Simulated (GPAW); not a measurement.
**GaFe3 (Fm-3m): the Fe K absorption edge**

Aim: the near-edge shape at the Fe K edge of GaFe3 (Fm-3m), and what the core hole does to it.

Program: GPAW 26.7.0. Level of theory: X-ray absorption from dipole matrix elements to empty bands, plane-wave PAW LDA. Results are calculated unless marked as measured.

### Step 1. Set-up

It takes space group Fm-3m (No. 225, cubic). Conventional cell: a = 5.783 Å, b = 5.783 Å, c = 5.783 Å, α = 90.00°, β = 90.00°, γ = 90.00°. Ga has 8 Fe at 2.50 Å nearest. Nearest to Fe lie 4 Ga at 2.50 Å and 4 Fe at 2.50 Å. Fe has 8 Fe at 2.50 Å nearest. Farther neighbours are not listed.

### Step 2. Ground state of the crystal

The ground state comes first: it tells whether the system has a gap, which decides how the excited electron is treated.

File scf.py:

```python
import numpy as np
from ase import Atoms
from ase.parallel import parprint, paropen
from gpaw import GPAW, PW, FermiDirac, Mixer, MixerDif, setup_paths
from gpaw.test import gen
setup_paths.insert(0, '.')
gen('Fe', name='nch1s', xcname='LDA', corehole=(1, 0, 0), write_xml=True)
from gpaw.mpi import world
world.barrier()

atoms = Atoms('GaFe3',
    cell=[[0, 2.891594, 2.891594],
     [2.891594, 0, 2.891594],
     [2.891594, 2.891594, 0]],
    scaled_positions=[[0, 0, 0],
     [0.25, 0.25, 0.25],
     [0.75, 0.75, 0.75],
     [0.5, 0.5, 0.5]],
    magmoms=[0.0, 4.0, 4.0, 4.0],
    pbc=True)
atoms.calc = calc = GPAW(legacy_gpaw=True, mode=PW(430, force_complex_dtype=True), xc='LDA', setups={1: 'nch1s'},
    kpts={'size': (7, 7, 7), 'gamma': True}, occupations=FermiDirac(0.05),
    charge=0, mixer=MixerDif(0.05, 8, 50), maxiter=150,
    convergence={'density': 0.0001, 'eigenstates': 1e-6}, txt='scf.txt')
energy = atoms.get_potential_energy() + calc.get_reference_energy()
ef = calc.get_fermi_level()
out = dict(energy=energy, fermi=ef, forces=atoms.get_forces().tolist(), magmoms=atoms.get_magnetic_moments().tolist())
parprint(f'all-electron energy {energy:.4f} eV, Fermi level {ef:.4f} eV')
ev = np.array([[calc.get_eigenvalues(k, s) for k in range(len(calc.get_ibz_k_points()))] for s in range(calc.get_number_of_spins())])
out['homo'], out['lumo'], out['counts'] = ev[ev < ef].max(), ev[ev > ef].min(), sorted(set((ev < ef).sum((0, 2)).tolist()))
out['filled'] = (ev[:, 0] < ef).sum(1).tolist()
import json
with paropen('out.json', 'w') as f:
    json.dump(out, f)
```

Run with:

```bash
$ OMP_NUM_THREADS=1 mpirun -n 4 gpaw python scf.py
```

Numbers of over 12 decimals in the logs are rounded to 6 here.

Output:

```text
Input parameters:
  convergence: {density: 0.0001,
                eigenstates: 1e-06}
  kpts: {gamma: True,
         size: (7, 7, 7)}
  maxiter: 150
  mixer: {backend: pulay,
          beta: 0.05,
          method: difference,
          nmaxold: 8,
          weight: 50}
  mode: {ecut: 430.0,
         force_complex_dtype: True,
         name: pw}
  occupations: {fixmagmom: False,
                name: fermi-dirac,
                width: 0.05}
  setups: {1: nch1s}

Initialize ...

[... PAW data sets ...]

Reference energy: -156481.874212  # eV

Spin-polarized calculation.
Initial magnetic moment: 12.000000

[... convergence settings ...]
Symmetries present (total): 24
  [... symmetry matrices ...]

343 k-points: 7 x 7 x 7 Monkhorst-Pack grid
20 k-points in the irreducible part of the Brillouin zone
       k-points in crystal coordinates                weights
   0:     0.00000000    0.00000000    0.00000000          1/343
   1:     0.14285714    0.14285714    0.00000000          6/343
   2:     0.14285714    0.14285714    0.14285714          8/343
   3:     0.28571429    0.14285714    0.14285714         12/343
   4:     0.28571429    0.28571429    0.00000000          6/343
   5:     0.28571429    0.28571429    0.14285714         24/343
   6:     0.28571429    0.28571429    0.28571429          8/343
   7:     0.42857143   -0.28571429   -0.28571429         12/343
   8:     0.42857143    0.28571429   -0.42857143         48/343
   9:     0.42857143    0.28571429   -0.28571429         24/343
          ...
  19:     0.42857143    0.42857143    0.42857143          8/343

Wave functions: Plane wave expansion
  Cutoff energy: 430.000 eV
  Number of coefficients (min, max): 941, 990
  Pulay-stress correction: 0.000000 eV/Ang^3 (de/decut=0.000000)
  Using FFTW library
  Wavefunction extrapolation:
    Improved wavefunction reuse through dual PAW basis

Occupation numbers: Fermi-Dirac:
  width: 0.0500  # eV

Eigensolver
   Davidson(niter=2)

Densities:
  Coarse grid: 20*20*20 grid
  Fine grid: 40*40*40 grid
  Total Charge: 0.000000

Density mixing:
  Method: difference
  Backend: pulay
  Linear mixing parameter: 0.05
  old densities: 8
  Width of damping distribution: 1.1
  Damping of long wavelength oscillations: 50

[... Hamiltonian set-up ...]
Number of atoms: 4
Number of atomic orbitals: 31
Number of bands in calculation: 28
Number of valence electrons: 27
Bands to converge: occupied

... initialized

Initializing position-dependent things.

Density initialized from atomic densities
Creating initial wave functions:
  28 bands from LCAO basis set

                    Fe

                Fe

           Fe

       Ga

Atomic positions and initial magnetic moments

Positions:
   0 Ga     0.000000    0.000000    0.000000    ( 0.0000,  0.0000,  0.0000)
   1 Fe     1.445797    1.445797    1.445797    ( 0.0000,  0.0000,  4.0000)
   2 Fe     4.337391    4.337391    4.337391    ( 0.0000,  0.0000,  4.0000)
   3 Fe     2.891594    2.891594    2.891594    ( 0.0000,  0.0000,  4.0000)

Unit cell:
           periodic     x           y           z      points  spacing
  1. axis:    yes    0.000000    2.891594    2.891594    20     0.1669
  2. axis:    yes    2.891594    0.000000    2.891594    20     0.1669
  3. axis:    yes    2.891594    2.891594    0.000000    20     0.1669

  Lengths:   4.089331   4.089331   4.089331
  Angles:   60.000000  60.000000  60.000000

Effective grid spacing dv^(1/3) = 0.1822

iter:   1   -32.658340                   +12.0233
iter:   2   -33.768851   -0.64  -1.38    +9.0400
iter:   3   -34.017128   -1.44  -1.38    +6.8167
iter:   4   -34.067703   -1.55  -1.51    +6.2969
iter:   5   -34.056219   -2.32  -1.88    +6.2795
iter:   6   -34.121734   -2.58  -1.90    +6.2015
iter:   7   -34.086522   -1.90  -1.78    +6.1877
iter:   8   -34.062273   -3.03  -1.93    +6.1468
[...]
iter:  10   -34.059488c  -3.18  -2.04    +5.9576
iter:  11   -34.060118c  -3.56  -2.17    +5.9141
iter:  12   -34.064216c  -3.87  -2.26    +5.8815
iter:  13   -34.064357c  -4.48  -2.20    +5.8488
[...]
iter:  16   -34.050760c  -5.02  -2.39    +5.8209
iter:  17   -34.053551c  -3.28  -2.38    +5.9434
[...]
iter:  19   -34.059525   -2.85  -3.56    +6.1063
iter:  20   -34.059806   -4.08  -2.31    +6.1023
iter:  21   -34.055671c  -4.44  -2.30    +6.0913
[...]
iter:  24   -34.050546   -4.10  -2.35    +6.0831
[...]
iter:  34   -34.050361c  -6.60c -3.00    +6.0034
iter:  35   -34.050355c  -6.71c -3.07    +6.0014
iter:  36   -34.050283c  -6.66c -3.09    +6.0012
iter:  37   -34.050271c  -7.29c -3.13    +6.0009
[...]
iter:  39   -34.050127c  -5.55  -3.02    +5.9977
iter:  40   -34.050195c  -5.43  -3.33    +5.9867
iter:  41   -34.050158c  -6.22c -3.39    +5.9934
iter:  42   -34.050099c  -6.22c -3.37    +5.9933
iter:  43   -34.050146c  -6.77c -3.53    +5.9933
iter:  44   -34.050118c  -7.26c -3.40    +5.9933
iter:  45   -34.050015c  -5.47  -3.44    +5.9933
iter:  46   -34.050014c  -6.60c -4.37c   +5.9932

Converged after 46 iterations.

Dipole moment: (-0.000001, -0.000001, -0.000001) |e|*Ang

Total magnetic moment: (0.000000, 0.000000, 5.993238)
Local magnetic moments:
   0 Ga ( 0.000000,  0.000000, -0.066172)
   1 Fe ( 0.000000,  0.000000,  1.839021)
   2 Fe ( 0.000000,  0.000000,  1.838613)
   3 Fe ( 0.000000,  0.000000,  2.377389)

Energy contributions relative to reference atoms: (reference = -156481.874212)

Kinetic:        +38.770857
Potential:      -31.643708
External:        +0.000000
XC:             -41.574762
Entropy (-ST):   -0.025101
Local:           +0.410150
SIC:             +0.000000
--------------------------
Free energy:    -34.062565
Extrapolated:   -34.050014

Spin contamination: 0.191319 electrons
Showing only first 2 kpts
                      Up                     Down
 Kpt  Band  Eigenvalues  Occupancy  Eigenvalues  Occupancy
  0    11      8.64016    1.00000     10.36539    0.00000
  0    12      8.64016    1.00000     10.74438    0.00000
  0    13      8.64016    1.00000     10.74438    0.00000
  0    14      8.85947    0.99995     10.75501    0.00000

  1    11      8.36783    1.00000     10.07069    0.00000
  1    12      8.36783    1.00000     10.60213    0.00000
  1    13      8.37895    1.00000     10.73546    0.00000
  1    14      8.85188    0.99996     10.77854    0.00000

Fermi level: 9.35959

No gap
No difference between direct/indirect transitions

Forces in eV/Ang:
  0 Ga    0.00000    0.00000   -0.00000
  1 Fe    0.00000   -0.00000   -0.00000
  2 Fe    0.00000    0.00000    0.00000
  3 Fe   -0.00000    0.00000    0.00000
Scalar-relativistic atomic LDA calculation for Fe (Iron, Z=26)
Core hole in 1s state (1s occupation: 2.0)
600 radial gridpoints.
|------------------------------------------------|
|------------------------------------------------|
[... the atom generator's iteration count ...]

Energy contributions:
-------------------------
Kinetic:    +1284.264080
XC:           -53.235167
Potential:  -2501.009771
-------------------------
Total:      -1269.980858

state      eigenvalue         ekin         rmax
-----------------------------------------------
1s^2.0 :  -256.537163   333.052433        0.038
2s^2.0 :   -30.049693    60.753742        0.223
2p^6.0 :   -25.651450    59.336601        0.180
3s^2.0 :    -3.435663    13.232265        0.701
3p^6.0 :    -2.202535    11.546501        0.712
3d^6.0 :    -0.284898     7.086297        0.707
4s^2.0 :    -0.201423     1.185406        2.391
4p^0.0 :    -0.052601     0.544936        3.296
-----------------------------------------------
(units: Bohr and Hartree)

Generating PAW setup
Kinetic energy of the core from tauc = 1248.722333
Cutoffs:
rc(s)=2.200
rc(p)=2.000
rc(d)=2.000
rc(vbar)=1.800
rc(comp)=2.000
rc(nct)=2.200

Kinetic energy of the core states: 1239.375486
Charge: 0.0
Core electrons: 18.0
Valence electrons: 8.0
Pseudo-core charge: 0.898909
Shape function alpha=2.500
Pseudo-electron charge 4.996357
state    eigenvalue         norm
--------------------------------
4s(2) :    -0.201423     1.027602
*s    :     0.798577
4p(0) :    -0.052601     0.991270
*p    :     0.947399
3d(6) :    -0.284898     0.340374
*d    :     0.715102
--------------------------------

Diagonalizing with gridspacing h=0.050

state   all-electron     PAW
-------------------------------
4s:      -0.201423    -0.201507
4p:      -0.052601    -0.052622
3d:      -0.284898    -0.285412
*f:                    0.070434
-------------------------------
all-electron energy -156515.9242 eV, Fermi level 9.3596 eV
```

It took 25 s on 4 MPI ranks of Intel Xeon Platinum 8488C (Sapphire Rapids), shared host; peak memory 0.24 GiB; 96 s of CPU time.

The mesh shows no gap, so the system is treated as a metal and the core electron is put at the Fermi level (neutral cell).

Site moments (μB): -0.07, 1.84, 1.84, 2.38.

### Step 3. Spectrum without a core hole, Fe atom 2

This cheap baseline ignores the attraction of the hole: it shows the absorber's empty states as they are in the ground state. The data set with a hole of occupation 0 only carries the core orbital.

The absorber has 3 Fe at 2.50 Å, 2 Ga at 2.50 Å, 1 Fe at 2.50 Å, 2 Ga at 2.50 Å and 6 Fe at 2.89 Å (cube and octahedron, as in bcc, site symmetry -43m).

File xas.py:

```python
import numpy as np
from ase import Atoms
from ase.parallel import parprint, paropen
from gpaw import GPAW, PW, FermiDirac, Mixer, MixerDif, setup_paths
from gpaw.test import gen
setup_paths.insert(0, '.')
gen('Fe', name='nch1s', xcname='LDA', corehole=(1, 0, 0), write_xml=True)
from gpaw.mpi import world
world.barrier()

atoms = Atoms('GaFe3',
    cell=[[0, 2.891594, 2.891594],
     [2.891594, 0, 2.891594],
     [2.891594, 2.891594, 0]],
    scaled_positions=[[0, 0, 0],
     [0.25, 0.25, 0.25],
     [0.75, 0.75, 0.75],
     [0.5, 0.5, 0.5]],
    magmoms=[0.0, 4.0, 4.0, 4.0],
    pbc=True)
atoms.calc = calc = GPAW(legacy_gpaw=True, mode=PW(430, force_complex_dtype=True), xc='LDA', setups={1: 'nch1s'},
    kpts={'size': (10, 10, 10), 'gamma': True}, occupations=FermiDirac(0.1),
    charge=0, mixer=MixerDif(0.05, 8, 50), maxiter=150,
    convergence={'density': 0.0001, 'eigenstates': 1e-6}, txt='scf.txt')
energy = atoms.get_potential_energy() + calc.get_reference_energy()
ef = calc.get_fermi_level()
out = dict(energy=energy, fermi=ef, forces=atoms.get_forces().tolist(), magmoms=atoms.get_magnetic_moments().tolist())
parprint(f'all-electron energy {energy:.4f} eV, Fermi level {ef:.4f} eV')
ev = np.array([[calc.get_eigenvalues(k, s) for k in range(len(calc.get_ibz_k_points()))] for s in range(calc.get_number_of_spins())])
out['homo'], out['lumo'], out['counts'] = ev[ev < ef].max(), ev[ev > ef].min(), sorted(set((ev < ef).sum((0, 2)).tolist()))
out['filled'] = (ev[:, 0] < ef).sum(1).tolist()

from ase.units import Ha
from gpaw.xas import dipole_matrix_elements
nb = int(calc.get_number_of_electrons() / 2) + 47
top = nb
nscf = calc.fixed_density(kpts={'size': (6, 6, 6), 'gamma': True},
    convergence={'eigenstates': 1.0}, txt='nscf.txt')
nscf.diagonalize_full_hamiltonian(nbands=nb)
cell = atoms.cell.array
ops = [cell.T @ U.T @ np.linalg.inv(cell.T) for U in nscf.wfs.kd.symmetry.op_scc]
E = np.arange(-25, 34, 0.1)
fwhm = np.interp(E, [4, 25], [1.25, 3.5])
Y, X, zero, highest = 0, 0, 1e9, 1e9
for spin in range(nscf.get_number_of_spins()):
    wfs = nscf.wfs
    mine = wfs.bd.get_slice()  # this rank's bands
    A = dipole_matrix_elements(wfs.setups[1])
    eps = np.zeros((wfs.kd.nibzkpts, nb))
    d = np.zeros((3, A.shape[1], wfs.kd.nibzkpts, nb), complex)
    for kpt in wfs.kpt_u:
        if kpt.s == spin and 1 in kpt.P_ani:
            eps[kpt.k, mine] = kpt.eps_n * Ha
            d[:, :, kpt.k, mine] = (kpt.weight * wfs.nspins / 2) ** 0.5 * np.inner(A, kpt.P_ani[1])
    world.sum(eps)
    world.sum(d)
    T = np.einsum('amkn,bmkn->abkn', d, d.conj()).real
    T = sum(np.einsum('ai,ijkn,bj->abkn', R, T, R) for R in ops) / len(ops)
    empty = eps > ef
    zero, highest = min(zero, eps[empty].min()), min(highest, eps[:, top - 1].min())
    lines = [(eps, T, empty)] if spin == 0 else lines + [(eps, T, empty)]
for eps, T, empty in lines:
    f = np.einsum('aakn->akn', T).reshape(3, -1)
    x = eps.ravel() - zero
    w = np.interp(x, E, fwhm) / 2.35482
    g = np.exp(-0.5 * ((E[:, None] - x) / w) ** 2) / (w * (2 * np.pi) ** 0.5)
    Y = Y + (f * empty.ravel()) @ g.T
    X = X + (f * ~empty.ravel()) @ g.T
out.update(E=E.round(2).tolist(), xas=Y.tolist(), xes=X.tolist(), zero=zero, valid=highest - zero, nk=len(eps), nb=nb)
for i in range(0, len(E), 10):
    parprint(f'{E[i]:7.2f}', *(f'{v:10.3e}' for v in Y[:, i]))
import json
with paropen('out.json', 'w') as f:
    json.dump(out, f)
```

Run with:

```bash
$ OMP_NUM_THREADS=1 mpirun -n 4 gpaw python xas.py
```

Output:

```text
Input parameters:
  convergence: {density: 0.0001,
                eigenstates: 1e-06}
  kpts: {gamma: True,
         size: (10, 10, 10)}
  maxiter: 150
  mixer: {backend: pulay,
          beta: 0.05,
          method: difference,
          nmaxold: 8,
          weight: 50}
  mode: {ecut: 430.0,
         force_complex_dtype: True,
         name: pw}
  occupations: {fixmagmom: False,
                name: fermi-dirac,
[...]
4s:      -0.201423    -0.201507
4p:      -0.052601    -0.052622
3d:      -0.284898    -0.285412
*f:                    0.070434
-------------------------------
all-electron energy -156515.9247 eV, Fermi level 9.3882 eV
 -25.00 1.038e-254 1.038e-254 1.038e-254
 -24.00 6.217e-245 6.217e-245 6.217e-245
 -23.00 2.378e-235 2.378e-235 2.378e-235
 -22.00 5.809e-226 5.809e-226 5.809e-226
[...]
32.00  6.020e-07  6.020e-07  6.020e-07
  33.00  4.981e-07  4.981e-07  4.981e-07
[key lines of the parts left out:]
Converged after 37 iterations.
Dipole moment: (0.000000, 0.000000, 0.000000) |e|*Ang
Free energy:    -34.114222
Fermi level: 9.38822
```

Wall time 54 s (4 MPI ranks); peak memory 0.38 GiB; 3.6 min of CPU time.

The Fe K spectrum, Fe atom 2, no core hole (energy from the lowest empty level; intensity scaled to a mean of 1 over the first 20 eV):

```csv
E (eV),intensity
-2.0,0.00
-1.4,0.00
-0.8,0.01
-0.2,0.04
0.4,0.09
1.0,0.13
1.6,0.15
2.2,0.18
2.8,0.17
3.4,0.15
4.0,0.15
4.6,0.18
5.2,0.22
5.8,0.26
6.4,0.33
7.0,0.47
7.6,0.74
8.2,1.57
8.8,3.13
9.4,4.33
10.0,4.43
10.6,4.10
11.2,3.34
11.8,1.99
12.4,0.88
13.0,0.45
13.6,0.42
14.2,0.47
14.8,0.48
15.4,0.46
16.0,0.45
16.6,0.49
17.2,0.57
17.8,0.64
18.4,0.64
19.0,0.57
19.6,0.47
20.2,0.41
20.8,0.39
21.4,0.40
22.0,0.42
22.6,0.43
23.2,0.42
23.8,0.40
24.4,0.39
25.0,0.39
25.6,0.42
26.2,0.48
26.8,0.54
27.4,0.60
28.0,0.63
28.6,0.63
29.2,0.62
29.8,0.60
30.4,0.57
31.0,0.54
31.6,0.50
```

Main maxima below 30 eV (height): 9.7 eV (4.49), 18.1 eV (0.65) and 28.4 eV (0.63). A K edge sees empty p states. The first eV above the zero hold little dipole weight, as the lowest empty bands are of d character; the main edge, of 4p character, rises through 0.6 near 7 eV above the zero.

The same matrix elements for filled bands give the Fe K emission of Fe atom 2 (ground-state approximation; energy from the lowest empty level, largest value 1):

```csv
E (eV),emission
-24.00,0.00
-23.25,0.00
-22.50,0.00
-21.75,0.00
-21.00,0.00
-20.25,0.00
-19.50,0.00
-18.75,0.00
-18.00,0.00
-17.25,0.00
-16.50,0.00
-15.75,0.00
-15.00,0.00
-14.25,0.00
-13.50,0.00
-12.75,0.00
-12.00,0.00
-11.25,0.00
-10.50,0.00
-9.75,0.03
-9.00,0.09
-8.25,0.22
-7.50,0.31
-6.75,0.15
-6.00,0.14
-5.25,0.33
-4.50,0.43
-3.75,0.67
-3.00,0.95
-2.25,0.97
-1.50,0.93
-0.75,0.66
0.00,0.23
0.75,0.03
1.50,0.00
2.25,0.00
3.00,0.00
```

Emission maxima: -7.6 eV (0.32) and -2.6 eV (1.00).

(Continued in part 2 of 4.)

[Banner, clock and machine lines of the logs are left out without a mark of their own.]

[Logs are printed without paths, hosts, clocks, repeated set-up lines and the standing remarks that a program may print on its own settings, such as how far it seeks lower states.]

[Hosts, paths, dates, database ids (printed as entryN), source tags and the programs' standing remarks are cut or masked in the printed files.]

[Lists of maxima count a maximum above −3 eV only where it reaches 4 % of the highest in the window and stands out from its surroundings by 2 % of it (1.5 % where it reaches 55 %); shoulders and weaker maxima are passed over, and of the rest the first, up to two pre-edge ones and the few strongest are named.]
